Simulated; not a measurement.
# linear Ge chain: one bond drawn out

Wanted: the passage from contact to tunnelling in a linear Ge chain.

Method: DFT PBE, plane waves, PAW; relaxation of a chain's period, in the first sound run; inputs show where later runs differ.

This is a report of a sequence of runs, with most program output left out.

## 1. The starting structure

The cell holds 1 atom: 1 Ge. Its edges and angles: a = 7.500 Å, b = 7.500 Å, c = 2.232 Å, α = 90.0°, β = 90.0°, γ = 90.0°. Vacuum lies along a and b. The structure's axis is c.

As a file:

```cif
data_structure
_symmetry_space_group_name_H-M 'P 1'
_symmetry_Int_Tables_number 1
_cell_length_a 7.5000
_cell_length_b 7.5000
_cell_length_c 2.2320
_cell_angle_alpha 90.000
_cell_angle_beta 90.000
_cell_angle_gamma 90.000
_cell_volume 125.55
loop_
_atom_site_label
_atom_site_type_symbol
_atom_site_fract_x
_atom_site_fract_y
_atom_site_fract_z
_atom_site_occupancy
Ge1 Ge 0.50000 0.50000 0.00000 1
```

## 2. Relaxation of atoms and period

Band widths follow the bond lengths, so the chain is relaxed first. The atoms and the third cell vector are free; the box across stays fixed as vacuum. Moments are seeded so that a magnetic state can form if it lies lower. A Fermi-Dirac smearing is set since the result may be a metal. The pressure printed is a third of the stress's trace over the whole box, vacuum included; only the stress along the axis is relaxed.

input.yaml reads:

```yaml
crystal:
  lattice:
    - [7.5, 0.0, 0.0]
    - [0.0, 7.5, 0.0]
    - [0.0, 0.0, 2.232]
  atoms:
    - { symbol: Ge, position: [0.5, 0.5, 0.0], spin: 0.3 }
magnetization:
  spin_polarized: true
kpoints:
  mp_grid: { grid: [1, 1, 36] }
scf:
  occupations: { method: fermi_dirac, width: 0.05 }
hamiltonian:
  xc: pbe
relax:
  cell: { fix: [a, b, alpha, beta, gamma] }
  max_steps: 60
```

Started as:

```sh
$ dft run input.yaml --threads 4 --pin off --max-ram 8192MiB --backend cpu --events-out ev --progress --plain --runs-dir out
```

It took 6.4 s on 4 threads of Intel Xeon Platinum 8488C (Sapphire Rapids), shared host; peak memory 0.45 GiB.

The steps of the relaxation:

```
step  energy less that of the first step (eV)  largest force component (eV/Å)  pressure (GPa)  volume (Å³)
   1                                   0.0000                          0.0000            1.35       125.55
   2                                  -0.0663                          0.0000            0.86       129.00
   3                                  -0.0862                          0.0000           -0.10       134.14
   4                                  -0.0895                          0.0000            0.04       132.99
   5                                  -0.0898                          0.0000            0.12       132.52
  6*                                  -0.0902                          0.0000            0.13       132.52
```

Relaxation steps marked * repeat the geometry before them on a plane-wave basis chosen anew for their cell, so energy and pressure can jump there.

```
cell as run  before  after  change
      c (Å)   2.232  2.356  +5.5 %
```

Final coordinates:

```cif
data_structure
_symmetry_space_group_name_H-M 'P 1'
_symmetry_Int_Tables_number 1
_cell_length_a 7.5000
_cell_length_b 7.5000
_cell_length_c 2.3558
_cell_angle_alpha 90.000
_cell_angle_beta 90.000
_cell_angle_gamma 90.000
_cell_volume 132.52
loop_
_atom_site_label
_atom_site_type_symbol
_atom_site_fract_x
_atom_site_fract_y
_atom_site_fract_z
_atom_site_occupancy
Ge1 Ge 0.50000 0.50000 0.00000 1
```

This step gave:

* energy at zero smearing: -4293.4332 eV
* cell length along the wire: 2.356 Å

The cell's length comes to 2.356 Å with no moment.

## 3. The wire at its relaxed period

This step: DFT PBE, plane waves, PAW; channels and complex bands of a perfect chain.

At the relaxed period the Bloch states of the perfect chain are found at each energy: those that move forward count the open channels, and those that decay describe how a disturbance dies away inside the wire itself. An energy step of 0.035 eV is under the 0.039 eV that the program asks for its thermal average at 300 K.

input.yaml reads:

```yaml
crystal:
  lattice:
    - [7.5, 0.0, 0.0]
    - [0.0, 7.5, 0.0]
    - [0.0, 0.0, 2.3558389269]
  atoms:
    - { symbol: Ge, position: [0.5, 0.5, 0.0] }
kpoints:
  mp_grid: { grid: [1, 1, 34] }
scf:
  occupations: { method: fermi_dirac, width: 0.05 }
hamiltonian:
  xc: pbe
output:
  transmission:
    e_range: [-2, 2]
    de: 0.035
    kmesh: [1, 1]
    reduced_basis: true
    leads: [[0, 0]]
```

Wall time 4.4 s (4 threads); peak memory 0.49 GiB.

Numbers from this step:

```
energy at zero smearing                                  : -4293.4356 eV
channels at the energy nearest the Fermi level, one spin : 3
conductance of the lead as this run defines it           : 3.000 G₀
band gap                                                 : 0 eV
```

The open channels of the lead, one spin by energy, zero at the Fermi level:

energy (eV), open channels of the lead, one spin and a bar from the least value:
```
    -2.00       1.00 
    -1.90       1.00 
    -1.79       1.00 
    -1.69       1.00 
    -1.58       1.00 
    -1.48       1.00 
    -1.37       1.00 
    -1.23       1.00 
    -1.12       3.00 ##############################
    -1.02       3.00 ##############################
    -0.92       3.00 ##############################
    -0.81       3.00 ##############################
    -0.70       3.00 ##############################
    -0.60       3.00 ##############################
    -0.49       3.00 ##############################
    -0.39       3.00 ##############################
    -0.28       3.00 ##############################
    -0.18       3.00 ##############################
    -0.07       3.00 ##############################
    -0.01       3.00 ##############################
     0.07       3.00 ##############################
     0.17       3.00 ##############################
     0.28       3.00 ##############################
     0.38       3.00 ##############################
     0.48       3.00 ##############################
     0.59       3.00 ##############################
     0.69       3.00 ##############################
     0.80       3.00 ##############################
     0.91       3.00 ##############################
     1.01       3.00 ##############################
     1.11       3.00 ##############################
     1.22       3.00 ##############################
     1.36       3.00 ##############################
     1.47       3.00 ##############################
     1.57       3.00 ##############################
     1.68       3.00 ##############################
     1.78       3.00 ##############################
     1.89       3.00 ##############################
     1.99       3.00 ##############################
```

The slowest values at each energy, most degenerate partners merged, listed up to 1.5 1/Å. Table of Im kz of the slowest decaying states by energy, zero at the Fermi level:

```
energy (eV)  decay 1 (Å⁻¹)  decay 2 (Å⁻¹)  decay 3 (Å⁻¹)  decay 4 (Å⁻¹)
    -2.0000          0.465           1.20           1.36           1.49
    -1.7550          0.394           1.17           1.33           1.47
    -1.5100          0.308           1.15           1.31           1.44
    -1.2650          0.184           1.12           1.28           1.42
    -0.9850           1.08           1.26           1.39           1.41
    -0.7400           1.05           1.23           1.37           1.38
    -0.4950           1.02           1.20           1.35           1.36
    -0.2500          0.987           1.18           1.32           1.34
    -0.0050          0.953           1.15           1.30           1.32
     0.2400          0.918           1.12           1.27           1.29
     0.4850          0.882           1.09           1.25           1.27
     0.7650          0.838           1.05           1.21           1.24
     1.0100          0.798           1.02           1.19           1.21
     1.2550          0.756          0.992           1.16           1.19
     1.5000          0.712          0.958           1.13           1.16
     1.7450          0.664          0.924           1.10           1.13
```

By hand: the program gives 4.1323 × 10^14 S/m² over the cell's cross-section of 56.25 Å² = 5.625 × 10^-19 m², so one cell conducts 2.324 × 10^-4 S. Divided by G0 = 2e²/h = 7.748 × 10^-5 S this is 3.00 G0, a resistance of 4.30 kΩ.

At the computed energy nearest the Fermi level there are 3 channels a spin, and the thermal average gives 3.00 G₀.

## 4. Transmission, stretch of the bond -0.2 Å

This step: DFT PBE, plane waves, PAW; transmission of a junction in a chain.

System of this step: linear Ge chain. The cell holds 13 atoms: 13 Ge. Its edges and angles: a = 7.500 Å, b = 7.500 Å, c = 30.426 Å, α = 90.0°, β = 90.0°, γ = 90.0°. Vacuum lies along a and b. The structure's axis is c.

The cell is now read as a scatterer between two semi-infinite leads, named by two sites one period apart. The scattering states in its self-consistent potential are matched to the leads' states at each energy. One point across is taken, as for a wire in vacuum.

input.yaml reads:

```yaml
crystal:
  lattice:
    - [7.5, 0.0, 0.0]
    - [0.0, 7.5, 0.0]
    - [0.0, 0.0, 30.4259060491]
  atoms:
    - { symbol: Ge, position: [0.5, 0.5, 0.0] }
    - { symbol: Ge, position: [0.5, 0.5, 0.077428719] }
    - { symbol: Ge, position: [0.5, 0.5, 0.154857438] }
    - { symbol: Ge, position: [0.5, 0.5, 0.232286157] }
    - { symbol: Ge, position: [0.5, 0.5, 0.309714876] }
    - { symbol: Ge, position: [0.5, 0.5, 0.387143595] }
    - { symbol: Ge, position: [0.5, 0.5, 0.457998968] }
    - { symbol: Ge, position: [0.5, 0.5, 0.535427687] }
    - { symbol: Ge, position: [0.5, 0.5, 0.612856405] }
    - { symbol: Ge, position: [0.5, 0.5, 0.690285124] }
    - { symbol: Ge, position: [0.5, 0.5, 0.767713843] }
    - { symbol: Ge, position: [0.5, 0.5, 0.845142562] }
    - { symbol: Ge, position: [0.5, 0.5, 0.922571281] }
kpoints:
  mp_grid: { grid: [1, 1, 4] }
scf:
  occupations: { method: fermi_dirac, width: 0.05 }
hamiltonian:
  xc: pbe
output:
  transmission:
    e_range: [-2, 2]
    de: 0.035
    kmesh: [1, 1]
    reduced_basis: true
    leads: [[12, 0]]
  dos: { projected: true, e_range: [-4, 3] }
  write_potential: true
  write_density: true
  volumetric_format: npy
```

It took 23 s on 4 threads; peak memory 3 GiB; 83 s of CPU time.

Numbers from this step:

```
energy at zero smearing                                      : -55814.4045 eV
transmission at the energy nearest the Fermi level, one spin : 2.928
step of the lead's Hamiltonian                               : 20.9 meV
conductance of the junction                                  : 2.927 G₀
```

Transmission, one spin against energy, zero at the Fermi level:

```
energy (eV)  transmission, one spin
      -2.00                   0.966
      -1.90                   0.967
      -1.79                   0.968
      -1.69                   0.969
      -1.58                   0.969
      -1.48                   0.970
      -1.37                   0.970
      -1.23                   0.971
      -1.12                   0.971
      -1.02                    2.01
      -0.92                    2.55
      -0.81                    2.71
      -0.70                    2.76
      -0.60                    2.79
      -0.49                    2.84
      -0.39                    2.88
      -0.28                    2.91
      -0.18                    2.92
      -0.07                    2.93
      -0.01                    2.93
       0.07                    2.92
       0.17                    2.91
       0.28                    2.90
       0.38                    2.89
       0.48                    2.88
       0.59                    2.88
       0.69                    2.87
       0.80                    2.87
       0.91                    2.87
       1.01                    2.87
       1.11                    2.86
       1.22                    2.86
       1.36                    2.85
       1.47                    2.85
       1.57                    2.85
       1.68                    2.85
       1.78                    2.85
       1.89                    2.86
       1.99                    2.86
```

The open channels of the lead, one spin by energy, zero at the Fermi level:

```
energy (eV)  open channels of the lead, one spin
      -2.00                                    1
      -1.90                                    1
      -1.79                                    1
      -1.69                                    1
      -1.58                                    1
      -1.48                                    1
      -1.37                                    1
      -1.23                                    1
      -1.12                                    1
      -1.02                                    3
      -0.92                                    3
      -0.81                                    3
      -0.70                                    3
      -0.60                                    3
      -0.49                                    3
      -0.39                                    3
      -0.28                                    3
      -0.18                                    3
      -0.07                                    3
      -0.01                                    3
       0.07                                    3
       0.17                                    3
       0.28                                    3
       0.38                                    3
       0.48                                    3
       0.59                                    3
       0.69                                    3
       0.80                                    3
       0.91                                    3
       1.01                                    3
       1.11                                    3
       1.22                                    3
       1.36                                    3
       1.47                                    3
       1.57                                    3
       1.68                                    3
       1.78                                    3
       1.89                                    3
       1.99                                    3
```

Projected DOS an atom over height of the atomic layer and energy from the Fermi level. Layers: Ge Ge Ge Ge Ge Ge Ge Ge Ge Ge Ge Ge Ge (hydrogen named only where alone); broadened by a Gaussian of 0.15 eV, since few k-points sample the long cell.

Ten even steps from '0' (0.07 states/eV) to '9' (2.36 states/eV), each cell a mean:
```
1221211212213
1322222222313
2222322322222
3132322323131
2232322323222
2333422433324
3424322342433
4334422443343
5466433466456
7886566568877
5555699655555
1111233211111
0000000000000
0000000000000
0000000000000
0000000000000
0000000000000
0000000000000
0000000000000
0000000000000
0000000000000
0000000000000
```
Columns: height of the atomic layer (Å) from 4.7e-9 to 28.1; rows upwards: energy from the Fermi level (eV) from -3.98 to 1.47.

By hand: the program gives 4.0317 × 10^14 S/m² over the cell's cross-section of 56.25 Å² = 5.625 × 10^-19 m², so one cell conducts 2.268 × 10^-4 S. Divided by G0 = 2e²/h = 7.748 × 10^-5 S this is 2.93 G0, a resistance of 4.41 kΩ.

The conductance is 2.93 G₀, with 3 channels a spin open in the lead. The lead's Hamiltonian steps by 20.9 meV, which the program lets pass, though it counts in the error estimate.

## 5. Transmission between the leads, stretch of the bond 0.3 Å

The bond is now opened by 0.3 Å, the other bonds kept.

The cell differs from the one that the last finished run ended in (c 30.426 → 30.926 Å).

input.yaml, the sections that differ from step 4:

```yaml
crystal:
  lattice:
    - [7.5, 0.0, 0.0]
    - [0.0, 7.5, 0.0]
    - [0.0, 0.0, 30.9259060491]
  atoms:
    - { symbol: Ge, position: [0.5, 0.5, 0.0] }
    - { symbol: Ge, position: [0.5, 0.5, 0.076176877] }
    - { symbol: Ge, position: [0.5, 0.5, 0.152353753] }
    - { symbol: Ge, position: [0.5, 0.5, 0.22853063] }
    - { symbol: Ge, position: [0.5, 0.5, 0.304707506] }
    - { symbol: Ge, position: [0.5, 0.5, 0.380884383] }
    - { symbol: Ge, position: [0.5, 0.5, 0.466761864] }
    - { symbol: Ge, position: [0.5, 0.5, 0.542938741] }
    - { symbol: Ge, position: [0.5, 0.5, 0.619115617] }
    - { symbol: Ge, position: [0.5, 0.5, 0.695292494] }
    - { symbol: Ge, position: [0.5, 0.5, 0.77146937] }
    - { symbol: Ge, position: [0.5, 0.5, 0.847646247] }
    - { symbol: Ge, position: [0.5, 0.5, 0.923823123] }
# kpoints, scf, hamiltonian, output: as in step 4
```

It took 24 s on 4 threads; peak memory 3 GiB.

This step gave:

| Quantity | Value |
| --- | --- |
| energy at zero smearing | -55814.5196 eV |
| transmission at the energy nearest the Fermi level, one spin | 2.819 |
| step of the lead's Hamiltonian | 33.3 meV |
| conductance of the junction | 2.816 G₀ |

The transmission, one spin by energy, zero at the Fermi level:

energy (eV), transmission, one spin and a bar from the least value:
```
   -2.000       0.92 
   -1.895       0.92 
   -1.790       0.92 
   -1.685       0.92 
   -1.615       0.92 
   -1.510       0.92 
   -1.405       0.93 
   -1.300       0.93 
   -1.195       0.93 
   -1.090       1.03 ##
   -0.985       1.74 #############
   -0.915       2.05 ##################
   -0.810       2.34 ######################
   -0.705       2.44 ########################
   -0.600       2.50 #########################
   -0.495       2.58 ##########################
   -0.390       2.67 ############################
   -0.285       2.75 #############################
   -0.215       2.79 ##############################
   -0.110       2.82 ##############################
   -0.040       2.82 ##############################
   -0.005       2.82 ##############################
    0.100       2.80 ##############################
    0.205       2.78 #############################
    0.310       2.75 #############################
    0.415       2.73 ############################
    0.485       2.71 ############################
    0.590       2.70 ############################
    0.695       2.69 ############################
    0.800       2.69 ############################
    0.905       2.69 ############################
    1.010       2.68 ############################
    1.115       2.67 ############################
    1.185       2.67 ############################
    1.290       2.66 ###########################
    1.395       2.66 ###########################
    1.500       2.65 ###########################
    1.605       2.65 ###########################
    1.710       2.66 ###########################
    1.815       2.67 ############################
    1.885       2.68 ############################
```

Projected DOS an atom over height of the atomic layer and energy from the Fermi level. Layers: Ge Ge Ge Ge Ge Ge Ge Ge Ge Ge Ge Ge Ge (hydrogen named only where alone); broadened by a Gaussian of 0.15 eV, since few k-points sample the long cell.

Values in states/eV, 22 rows by 13 columns, each cell a mean:
```
0.49 0.61 0.67 0.43 0.75 0.75 0.43 0.67 0.61 0.49 0.75 0.40 0.75
0.47 0.69 0.70 0.48 0.80 0.80 0.48 0.70 0.69 0.47 0.90 0.34 0.90
0.75 0.56 0.79 0.51 0.83 0.83 0.51 0.79 0.56 0.75 0.60 0.73 0.60
1.07 0.45 1.02 0.50 0.98 0.98 0.50 1.02 0.45 1.07 0.43 1.08 0.43
0.69 0.64 0.78 0.55 0.89 0.89 0.55 0.78 0.64 0.69 0.71 0.65 0.71
0.64 0.92 0.86 0.69 1.12 1.12 0.69 0.86 0.92 0.64 1.05 0.58 1.05
0.81 1.13 0.73 0.89 1.22 1.22 0.89 0.73 1.13 0.81 0.82 1.06 0.82
1.17 1.10 0.78 1.18 1.40 1.40 1.18 0.78 1.10 1.17 1.00 1.03 1.00
1.33 0.97 1.21 1.68 1.47 1.47 1.68 1.21 0.97 1.33 1.35 1.14 1.35
1.67 1.85 2.26 2.11 1.52 1.52 2.11 2.26 1.85 1.67 1.79 1.84 1.79
1.59 1.63 1.55 1.16 0.76 0.76 1.16 1.55 1.63 1.59 1.56 1.51 1.56
0.41 0.37 0.31 0.24 0.20 0.20 0.24 0.31 0.37 0.41 0.43 0.43 0.43
0.17 0.16 0.16 0.15 0.17 0.17 0.15 0.16 0.16 0.17 0.17 0.17 0.17
0.12 0.12 0.12 0.11 0.13 0.13 0.11 0.12 0.12 0.12 0.12 0.12 0.12
0.09 0.09 0.09 0.09 0.10 0.10 0.09 0.09 0.09 0.09 0.09 0.09 0.09
0.14 0.15 0.15 0.15 0.17 0.17 0.15 0.15 0.15 0.14 0.14 0.14 0.14
0.15 0.16 0.16 0.16 0.18 0.18 0.16 0.16 0.16 0.15 0.15 0.15 0.15
0.14 0.14 0.15 0.14 0.17 0.17 0.14 0.15 0.14 0.14 0.14 0.14 0.14
0.14 0.14 0.14 0.14 0.16 0.16 0.14 0.14 0.14 0.14 0.14 0.14 0.14
0.15 0.15 0.15 0.15 0.17 0.17 0.15 0.15 0.15 0.15 0.15 0.15 0.15
0.17 0.17 0.17 0.17 0.20 0.20 0.17 0.17 0.17 0.17 0.17 0.17 0.17
0.18 0.18 0.19 0.19 0.23 0.23 0.19 0.19 0.18 0.18 0.18 0.18 0.18
```
Columns: height of the atomic layer (Å) from 2.36 to 30.9 (not evenly spaced); rows upwards: energy from the Fermi level (eV) from -3.98 to 1.47.

The conductance is 2.82 G₀, with 3 channels a spin open in the lead. The conductance is 0.96 times that of the last run that gave one. The lead's Hamiltonian steps by 33.3 meV, which the program calls too much for a lead.

[end of part 1 of 3]

[Logs are printed without paths, hosts, clocks, repeated set-up lines and the standing remarks that a program may print on its own settings, such as how far it seeks lower states.]

[Hosts, paths, dates, database ids (printed as entryN), source tags and the programs' standing remarks are cut or masked in the printed files.]
